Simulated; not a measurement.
# Li2O (111) on Mg(0001): work function and capacitance, part 6 of 6

Aim: how a film of Li2O (111) changes the work function of Mg(0001), and how thick it looks to a field.

Plane-wave DFT, PBE-D3(BJ), built-in PAW.

So far, work function, upper face (eV): step 2 (the bare metal) 3.77; step 3 (7 atoms, units 1) 3.20; step 10 (10 atoms, units 2) 3.13; step 15 (13 atoms, units 3) 3.12.

**19. Relaxing in the field, 13 atoms, units 3, field -0.1 V/Å**

The opposite sign, again from the field-free geometry; the difference of the two cancels what relaxes without a field.

Contents of input.yaml:

```yaml
crystal:
  lattice:
    - [3.2668333279, -2.9e-09, 0.0]
    - [-1.6334166614, 2.8291606533, 0.0]
    - [0.0, 0.0, 35.2034349969]
  atoms:
    - { symbol: Mg, position: [0.3333333333, 0.6666666667, 0.2556568699] }
    - { symbol: Mg, position: [0.0, 0.0, 0.3286662167] }
    - { symbol: Mg, position: [0.3333333333, 0.6666666667, 0.3997752997] }
    - { symbol: Mg, position: [0.0, 0.0, 0.4715906733] }
    - { symbol: Li, position: [0.0, 0.0, 0.5617494894] }
    - { symbol: O, position: [0.6666666667, 0.3333333333, 0.5792911847] }
    - { symbol: Li, position: [0.3333333333, 0.6666666667, 0.5978413627] }
    - { symbol: Li, position: [0.6666666667, 0.3333333333, 0.6352305569] }
    - { symbol: O, position: [0.3333333333, 0.6666666667, 0.6535719648] }
    - { symbol: Li, position: [0.0, 0.0, 0.671981744] }
    - { symbol: Li, position: [0.3333333333, 0.6666666667, 0.709139988] }
    - { symbol: O, position: [0.0, 0.0, 0.7281583606] }
    - { symbol: Li, position: [0.6666666667, 0.3333333333, 0.745222972] }
kpoints:
  mp_grid: { grid: [12, 12, 1] }
hamiltonian:
  xc: pbe
  dispersion: d3bj
scf:
  occupations: { method: fermi_dirac, width: 0.1 }
  convergence: { dr2_threshold: 1.0e-10 }
efield:
  axis: 3
  dipole_correction: true
  ramp_position: 0.97
  ramp_width: 0.06
  amplitude: -0.1
relax:
  f_tol: 0.001
  max_steps: 60
  constraints: [{ sites: [0, 1] }]
output:
  write_potential: true
  write_density: true
  volumetric_format: npy
```

Started as:

```sh
$ dft run input.yaml --threads 4 --pin off --max-ram 8192MiB --backend cpu --events-out ev --progress --plain --runs-dir out
```

Numbers of over 12 decimals in the logs are rounded to 6 here.

Output:

```text
[...]
Crystal: 13 atoms, lattice volume = 325.364 Å³
Basis set: ecut = 420 eV, 6489 PW (Γ), exchange–correlation on 48×48×480 points (8 copies of the dense FFT grid, shifted against one another)
Bands: 51, of which v1, the nominal top of the filled ones, is band 38 counted from 1 (37 counted from 0)
Symmetry: 6 space group operations
[...]
- { symbol: O, position: [0.666667, 0.333333, 0.579691] }
    - { symbol: Li, position: [0.333333, 0.666667, 0.598124] }
    - { symbol: Li, position: [0.666667, 0.333333, 0.635507] }
    - { symbol: O, position: [0.333333, 0.666667, 0.653971] }
[...]
- { symbol: Li, position: [0.333333, 0.666667, 0.709437] }
    - { symbol: O, position: [-3.4253420361244155e-17, -2.300956207228057e-17, 0.728561] }
    - { symbol: Li, position: [0.666667, 0.333333, 0.745445] }
[key lines of the parts left out:]
SCF converged after 10 iterations
Free energy (F): -10636.361973 eV
Fermi energy:    0.879552 eV
Dipole field:    D = -0.036746 V/Å  (p = -0.066073 e·Å, saw-weighted, corrected)
```

It took 46 s on 4 threads of Arm Neoverse V1, shared host; peak memory 0.79 GiB; 3 min of CPU time.

The relaxation took 5 steps and lowered the energy by 4.0e-4 eV; the largest force on the free atoms ends at 6.7e-4 eV/Å.

The dipole is -0.0661 e·Å.

**20. Work function against thickness**

This step: plane-wave DFT, PBE-D3(BJ), built-in PAW; work function against the film's thickness.

The runs are now put side by side.

The work function, upper face by units of the film:

```tsv
units of the film	work function, upper face (eV)
0.00	3.77
1.00	3.20
2.00	3.13
3.00	3.12
```

The dipole along the normal by units of the film:

```tsv
units of the film	dipole along the normal (e·Å)
0.00	-1.0e-4
1.00	0.0286
2.00	0.0324
3.00	0.0329
```

**21. A changed input**

This step: plane-wave DFT, PBE-D3(BJ), built-in PAW.

System of this step: 1 unit of Li2O (111) on Mg(0001). The cell holds 7 atoms: 4 Mg, 2 Li and 1 O. Its edges and angles: a = 3.267 Å, b = 3.267 Å, c = 29.869 Å, α = 90.0°, β = 90.0°, γ = 120.0°. Regions: metal, 4 atoms (4 Mg); film, 3 atoms (2 Li and 1 O). Vacuum lies along c.

An input spoilt on purpose, to show how the run answers: it repeats the earlier run at 0.1 V/Å, 1 unit with efield.axis from 3 to 0, and scf.max_iter set to 75.

Contents of input.yaml:

```yaml
crystal:
  lattice:
    - [3.2668333279, -2.9e-09, 0.0]
    - [-1.6334166614, 2.8291606533, 0.0]
    - [0.0, 0.0, 29.8687185096]
  atoms:
    - { symbol: Mg, position: [0.3333333333, 0.6666666667, 0.3013185851] }
    - { symbol: Mg, position: [0.0, 0.0, 0.3873678006] }
    - { symbol: Mg, position: [0.3333333333, 0.6666666667, 0.4711619959] }
    - { symbol: Mg, position: [0.0, 0.0, 0.5557965683] }
    - { symbol: Li, position: [0.0, 0.0, 0.6623771298] }
    - { symbol: O, position: [0.6666666667, 0.3333333333, 0.6839980073] }
    - { symbol: Li, position: [0.3333333333, 0.6666666667, 0.704279423] }
kpoints:
  mp_grid: { grid: [12, 12, 1] }
hamiltonian:
  xc: pbe
  dispersion: d3bj
scf:
  occupations: { method: fermi_dirac, width: 0.1 }
  convergence: { dr2_threshold: 1.0e-10 }
  max_iter: 75
efield:
  axis: 0
  dipole_correction: true
  ramp_position: 0.97
  ramp_width: 0.06
  amplitude: 0.1
output:
  write_potential: true
  write_density: true
  volumetric_format: npy
```

Output:

```text
Error: invalid value for `efield.axis`: must be in [1, 3]; got 0
```

Wall time 0.03 s (4 threads); peak memory 0.03 GiB.

The input was rejected at the start.

The program's message: “Error: invalid value for `efield.axis`: must be in [1, 3]; got 0”

The fault put into the input: an axis of 0, outside the range 1 to 3.

**22. The same run with other settings**

An input spoilt on purpose, to show how the run answers: it repeats the earlier run at 0.1 V/Å, 1 unit with efield.ramp_width from 0.06 to 0.9, and scf.max_iter set to 80.

input.yaml, as its differences from that of step 21:

```diff
@@ -21,8 +21,8 @@
   convergence: { dr2_threshold: 1.0e-10 }
-  max_iter: 75
+  max_iter: 80
 efield:
-  axis: 0
+  axis: 3
   dipole_correction: true
   ramp_position: 0.97
-  ramp_width: 0.06
+  ramp_width: 0.9
   amplitude: 0.1
```

Output:

```text
Engine: dft, aarch64-unknown-linux-gnu
Pseudopotentials: kind: paw
Pseudopotential: Mg, paw, valence charge 10, recommended cutoff 420 eV (normal), Mg.paw
Pseudopotential: Li, paw, valence charge 3, recommended cutoff 420 eV (normal), Li.paw
Pseudopotential: O, paw, valence charge 6, recommended cutoff 420 eV (normal), O.paw
Functional definition: PBE
  parameter kappa = 0.804
  parameter beta = 0.066725
  exchange = pbe_x(kappa = kappa, mu = beta*pi^2/3)
  correlation = pbe_c(beta = beta)
Crystal: 7 atoms, lattice volume = 276.059 Å³
Basis set: ecut = 420 eV, 5511 PW (Γ)
Bands: 33, of which v1, the nominal top of the filled ones, is band 26 counted from 1 (25 counted from 0)
Symmetry: 6 space group operations
Space group: P3m1 (ITA 156), of the structure as read, at distance tolerance 6.5e-5 Å
k-points: 19 of 144 (time reversal used)
Non-local potential: Mg, projectors of the file, l = 0: 3, l = 1: 2, l = 2: 1
Non-local potential: Li, projectors of the file, l = 0: 3, l = 1: 2, l = 2: 1
Non-local potential: O, projectors of the file, l = 0: 2, l = 1: 2, l = 2: 1
PAW form: soft (Blöchl's): semilocal exchange-correlation on the pseudo side does not see the compensation charge
PAW one-centre angular grid: Mg, 110 points (default); XC on 64 Gauss nodes
PAW one-centre angular grid: Li, 110 points (default); XC on 64 Gauss nodes
PAW one-centre angular grid: O, 110 points (default); XC on 64 Gauss nodes
Initial density: superposition of atomic densities (neutral atoms: chi_scale 0, normalization atom, screened)
Initial wavefunctions: pseudopotential atomic-orbital guess
Functional: x = pbe(κ = 0.804, μ = 0.219515), c = pbe(β = 0.066725)
Error: efield: ion 0 (Mg) at fractional coordinate 0.3013 along the field axis lies inside the sawtooth ramp with 2 of the planes that the density is read on at each end, [0.9600, 0.8800] — the ramp must sit in vacuum (an ion there feels the fictitious reversed slope); set or move the ramp (efield.ramp_position / ramp_width) or move the geometry
```

The job ended after 0.17 s (4 threads; peak memory 0.29 GiB).

The input was rejected at the start.

The program's message: “Error: efield: ion 0 (Mg) at fractional coordinate 0.3013 along the field axis lies inside the sawtooth ramp with 2 of the planes that the density is read on at each end, [0.9600, 0.8800] — the ramp m …”

The fault put into the input: a ramp so wide that it reaches the atoms.

**23. Results**

```json
{
 "work function of the strained metal": "3.77 eV",
 "work function with 1 unit": "3.20 eV",
 "work function with 2 units": "3.13 eV",
 "work function with 3 units": "3.12 eV",
 "vacuum-equivalent thickness, 1 units, atoms held": "-0.415 Å",
 "vacuum-equivalent thickness, 1 units, atoms relaxed": "-0.881 Å"
}
```

The thickest film changes the work function by -0.65 eV, to 3.12 eV; no ε of the film was obtained. The change is set by the first layers and then levels off. A fall is what compression of the metal's electron tail, or electrons passing from film to metal, would give. In some field runs the program warns of electrons in the vacuum, so the response of those films is left out. Film thickness counts from the metal's top layer to the film's top atom, and the fit includes the thinnest film, which has no interior. The metal is strained by 1.8 % against its tabulated lattice to fit the film, and one registry was run.

[Logs are printed without paths, hosts, clocks, repeated set-up lines and the standing remarks that a program may print on its own settings, such as how far it seeks lower states.]

[Hosts, paths, dates, database ids (printed as entryN), source tags and the programs' standing remarks are cut or masked in the printed files.]

[Maps of the electrostatic potential energy from the program leave out the sawtooth potential of an applied field or a dipole correction, so their vacuum need not be flat; planar profiles and work functions include it.]
